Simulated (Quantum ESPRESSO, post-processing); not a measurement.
# 2H-MoSe2, 2 layers, AA' stacking: a series in biaxial strain, part 2 of 2

Aim: how the results for 2H-MoSe2, 2 layers, AA' stacking change with biaxial strain.

Quantum ESPRESSO 7.5; plane-wave DFT, PBE, GBRV ultrasoft pseudopotentials.

So far. Step 7 (Relaxation with pw.x, -3 %): The relaxation lowers the energy by 8 meV an atom. Step 9 (Relaxing the ions, 3 %): The relaxation lowers the energy by 6 meV an atom.

## (10) Ground state, 3 %

Level of this step: plane-wave DFT, PBE, GBRV ultrasoft pseudopotentials (Quantum ESPRESSO 7.5).

The input, m7.scf.in:

```
&control
  prefix = 'm7.scf'
  outdir = './out'
  pseudo_dir = './pseudo'
  calculation = 'scf'
  tprnfor = .true.
/
&system
  ibrav = 0
  nat = 6
  ntyp = 2
  ecutwfc = 40
  ecutrho = 200
  occupations = 'smearing'
  smearing = 'fd'
  degauss = 0.002
  nbnd = 30
/
&electrons
  conv_thr = 1e-09
  mixing_beta = 0.4
  electron_maxstep = 120
  mixing_mode = 'plain'
/
ATOMIC_SPECIES
  Se  78.9710  se_pbe_v1.uspp.F.UPF
  Mo  95.9500  mo_pbe_v1.uspp.F.UPF
CELL_PARAMETERS angstrom
  3.38031525307000 0.00000000000000 0.00000000000000
  -1.69015762705000 2.92743888216000 0.00000000000000
  0.00000000000000 0.00000000000000 25.26212734700000
ATOMIC_POSITIONS crystal
  Se  0.333333333300 0.666666666700 0.309303947700
  Mo  0.000000000000 0.000000000000 0.374253409400
  Se  0.333333333300 0.666666666700 0.439203385200
  Se  0.000000000000 0.000000000000 0.560796614800
  Mo  0.333333333300 0.666666666700 0.625746590600
  Se  0.000000000000 0.000000000000 0.690696052300
K_POINTS automatic
  12 12 1 0 0 0
```

On the command line:

```sh
$ OMP_NUM_THREADS=1 mpirun -n 4 pw.x -nk 4 -in m7.scf.in > m7.scf.out
```

Run time: 56 s. Hardware: 4 MPI ranks of Arm Neoverse V1, shared host; peak memory 0.63 GiB; 3.7 min of CPU time.

Read from the output:

```
free energy                          : -6168.5732 eV
Fermi energy                         : 2.997 eV
valence top, on the run's zero       : 2.625 eV
conduction bottom, on the run's zero : 3.406 eV
gap by band count                    : 0.7818 eV
```

## (11) Relaxation with pw.x, 4 %

Level of this step: plane-wave DFT, PBE-D3(BJ), GBRV ultrasoft pseudopotentials (Quantum ESPRESSO 7.5).

The input, m8.relax.in:

```
&control
  prefix = 'm8.relax'
  outdir = './out'
  pseudo_dir = './pseudo'
  nstep = 40
  forc_conv_thr = 0.0003
  calculation = 'relax'
  tstress = .true.
/
&system
  ibrav = 0
  nat = 6
  ntyp = 2
  ecutwfc = 50
  ecutrho = 250
  vdw_corr = 'grimme-d3'
  dftd3_version = 4
  occupations = 'smearing'
  smearing = 'fd'
  degauss = 0.002
/
&electrons
  conv_thr = 1e-09
  mixing_beta = 0.4
  electron_maxstep = 120
  mixing_mode = 'plain'
/
&ions
/
ATOMIC_SPECIES
  Se  78.9710  se_pbe_v1.uspp.F.UPF
  Mo  95.9500  mo_pbe_v1.uspp.F.UPF
CELL_PARAMETERS angstrom
  3.41313384776000 0.00000000000000 0.00000000000000
  -1.70656692440000 2.95586061888000 0.00000000000000
  0.00000000000000 0.00000000000000 25.26212734700000
ATOMIC_POSITIONS crystal
  Se  0.333333333300 0.666666666700 0.306469707300
  Mo  0.000000000000 0.000000000000 0.372732722200
  Se  0.333333333300 0.666666666700 0.439001827800
  Se  0.000000000000 0.000000000000 0.560998172200
  Mo  0.333333333300 0.666666666700 0.627267277800
  Se  0.000000000000 0.000000000000 0.693530292700
K_POINTS automatic
  12 12 1 0 0 0
```

On the command line:

```sh
$ OMP_NUM_THREADS=1 mpirun -n 4 pw.x -nk 4 -in m8.relax.in > m8.relax.out
```

Wall time 14 min (4 MPI ranks); peak memory 1 GiB.

Relaxation path:

```tsv
step	energy less that of the first step (eV)	largest force (eV/Å)
1	0.0000	0.6646
2	-0.0302	0.4664
3	-0.0506	0.2427
4	-0.0574	0.0245
5	-0.0575	0.0152
6	-0.0575	0.0197
7	-0.0576	0.0253
8	-0.0577	0.0310
9	-0.0579	0.0368
10	-0.0582	0.0422
11	-0.0585	0.0466
12	-0.0590	0.0473
13	-0.0594	0.0416
14	-0.0596	0.0295
15	-0.0597	0.0148
16	-0.0597	0.0014
```

The atoms that moved most (Å):

```tsv
atom	dx	dy	dz	length
Se6	0.000	0.000	-0.098	0.098
Se1	0.000	0.000	0.098	0.098
Mo2	0.000	0.000	0.054	0.054
Mo5	0.000	0.000	-0.054	0.054
Se3	0.000	0.000	0.010	0.010
Se4	0.000	0.000	-0.010	0.010
```

The relaxed structure:

```xyz
6
Lattice="3.4131 0.0000 0.0000 -1.7066 2.9559 0.0000 0.0000 0.0000 25.2621" Properties=species:S:1:pos:R:3
Se    0.0000    1.9706    7.8396
Mo    0.0000    0.0000    9.4699
Se    0.0000    1.9706   11.0999
Se    0.0000    0.0000   14.1622
Mo    0.0000    1.9706   15.7922
Se    0.0000    0.0000   17.4225
```

The relaxation lowers the energy by 10 meV an atom.

Read from the output:

* free energy: -6170.7279 eV
* Fermi energy: 2.817 eV

## (12) SCF with pw.x, 4 %

Level of this step: plane-wave DFT, PBE, GBRV ultrasoft pseudopotentials (Quantum ESPRESSO 7.5).

The input, m8.scf.in:

```
&control
  prefix = 'm8.scf'
  outdir = './out'
  pseudo_dir = './pseudo'
  calculation = 'scf'
  tprnfor = .true.
/
&system
  ibrav = 0
  nat = 6
  ntyp = 2
  ecutwfc = 40
  ecutrho = 200
  occupations = 'smearing'
  smearing = 'fd'
  degauss = 0.002
  nbnd = 30
/
&electrons
  conv_thr = 1e-09
  mixing_beta = 0.4
  electron_maxstep = 120
  mixing_mode = 'plain'
/
ATOMIC_SPECIES
  Se  78.9710  se_pbe_v1.uspp.F.UPF
  Mo  95.9500  mo_pbe_v1.uspp.F.UPF
CELL_PARAMETERS angstrom
  3.41313384776000 0.00000000000000 0.00000000000000
  -1.70656692440000 2.95586061888000 0.00000000000000
  0.00000000000000 0.00000000000000 25.26212734700000
ATOMIC_POSITIONS crystal
  Se  0.333333333300 0.666666666700 0.310332012600
  Mo  0.000000000000 0.000000000000 0.374865512500
  Se  0.333333333300 0.666666666700 0.439390051100
  Se  0.000000000000 0.000000000000 0.560609948900
  Mo  0.333333333300 0.666666666700 0.625134487500
  Se  0.000000000000 0.000000000000 0.689667987400
K_POINTS automatic
  12 12 1 0 0 0
```

On the command line:

```sh
$ OMP_NUM_THREADS=1 mpirun -n 4 pw.x -nk 4 -in m8.scf.in > m8.scf.out
```

Elapsed: 59 s, on 4 MPI ranks; peak memory 0.63 GiB.

Numbers from this step:

* free energy: -6168.5045 eV
* Fermi energy: 2.818 eV
* valence top, on the run's zero: 2.530 eV
* conduction bottom, on the run's zero: 3.144 eV
* gap by band count: 0.6135 eV

## (13) The series side by side

The series in one table, energies over the lowest:

```tsv
biaxial strain	energy (eV)	gap along the path (eV)	upper vacuum level over the valence top of the mesh (eV)	lower vacuum level over that top (eV)
-4 %	0.2865	1.081	5.068	5.068
-3 %	0.1580	1.143	5.107	5.107
-2 %	0.0689	1.202	5.149	5.149
-1 %	0.0173	1.181	5.117	5.117
0 %	0.0000	1.155	5.079	5.079
1 %	0.0155	1.129	5.047	5.047
2 %	0.0618	0.9648	4.993	4.993
3 %	0.1372	0.7819	4.951	4.951
4 %	0.2400	0.6134	4.919	4.919
```

## (14) Worked from the printed numbers

A parabola through the energies within ±2 % has E = 163.37 eV × ε² -0.160 eV × ε; for the curvature, over A = 9.328 Å² this is 163.37 × 1/9.328 × 16.02 = 281 N/m.

## (15) Summary of results

| Item | Value |
| --- | --- |
| C11 + C12 | 281 N/m |
| gap along the path, at -4 % and at 4 % | 1.08, 0.61 eV |
| upper vacuum level over the valence top of the mesh, at -4 % and at 4 % | 5.07, 4.92 eV |
| lower vacuum level over that top, at -4 % and at 4 % | 5.07, 4.92 eV |

What this shows: The series holds 9 members; C11 + C12: 281 N/m (PBE, GBRV ultrasoft; energies at PBE-D3(BJ), GBRV ultrasoft). The energy is lowest near zero strain. From -4 % to 4 % the gap along the path goes from 1.08 to 0.61 eV by way of 1.20 at -2 %. From -4 % to 4 % the upper vacuum level over the valence top of the mesh goes from 5.07 to 4.92 eV by way of 5.15 at -2 %. From -4 % to 4 % the lower vacuum level over that top goes from 5.07 to 4.92 eV by way of 5.15 at -2 %. Semilocal gaps are too small; the 1×1 cell can't ripple over many cells under compression as a free sheet would. No spin-orbit coupling.

[Logs are printed without paths, hosts, clocks, repeated set-up lines and the standing remarks that a program may print on its own settings, such as how far it seeks lower states.]

[Hosts, paths, dates, database ids (printed as entryN), source tags and the programs' standing remarks are cut or masked in the printed files.]

[Maps of the electrostatic potential energy from the unnamed code leave out the sawtooth potential of an applied field or a dipole correction, so their vacuum need not be flat; planar profiles and work functions include it.]
